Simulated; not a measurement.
Records of electronic-structure calculations.

**Lattice dynamics of HfCdS3 (model cell, started as cubic perovskite with Hf in the octahedra)**

Symmetry: Pm-3m, No. 221, cubic system. Conventional cell: a = 4.884 Å, b = 4.884 Å, c = 4.884 Å, α = 90.00°, β = 90.00°, γ = 90.00°. Nearest to Cd lie 12 S at 3.45 Å. Nearest to Hf lie 6 S at 2.44 Å. Nearest to S lie 2 Hf at 2.44 Å. Farther neighbours and most contacts between anions are not listed.

```
method                                                  : DFT PBEsol, scalar-relativistic, plane waves, PAW; PAW set soft_1
program                                                 : unnamed code
settings of one run                                     : cutoff 420 eV, 8×8×8 k-mesh, 2×2×2 q-mesh, Methfessel-Paxton occupations, smearing width 0.2 eV, PAW set soft 1
cost                                                    : 2 runs, 6.3 min in all on 4 threads of Arm Neoverse V2, shared host (the runs of this entry)
notes                                                   : The structure was built from a prototype and need not be the compound’s stable phase. The program’s warnings: vibrations at or below zero. With no gap, or one that is small against the smearing, the frequencies hang on the k mesh and the smearing, most of all near Kohn anomalies. Spin-orbit coupling is left out, which can matter for the heavy elements here. The PAW files were made for PBE and serve the other functionals too. The starting cell was built on a prototype and not taken from a measurement, so the phase need not exist. These are harmonic frequencies at zero temperature: [rest of the remark cut]
space group (within 0.01 Å)                             : Pm-3m
volume per atom                                         : 23.3 Å³
electronic character                                    : no gap on this mesh
highest optical mode at the zone centre (no LO-TO term) : 364 cm⁻¹
lowest optical zone-centre mode                         : -135 cm⁻¹
lowest mode on the q mesh (acoustic modes at Γ apart)   : -192 cm⁻¹
highest frequency on the path or at a solved wavevector : 476 cm⁻¹
imaginary modes on the 2×2×2 q mesh                     : yes
```

Modes are clearly imaginary (beyond 10i cm⁻¹) at 4 of the 4 irreducible wavevectors, most at q = (0, -0.5, -0.5) (192.1i cm⁻¹), so this structure is not a minimum of the energy. The optical modes at Γ span -135 to 364 cm⁻¹ (negative means imaginary).

[Logs are printed without paths, hosts, clocks, repeated set-up lines and the standing remarks that a program may print on its own settings, such as how far it seeks lower states.]

[Hosts, paths, dates, database ids (printed as entryN), source tags and the programs' standing remarks are cut or masked in the printed files.]
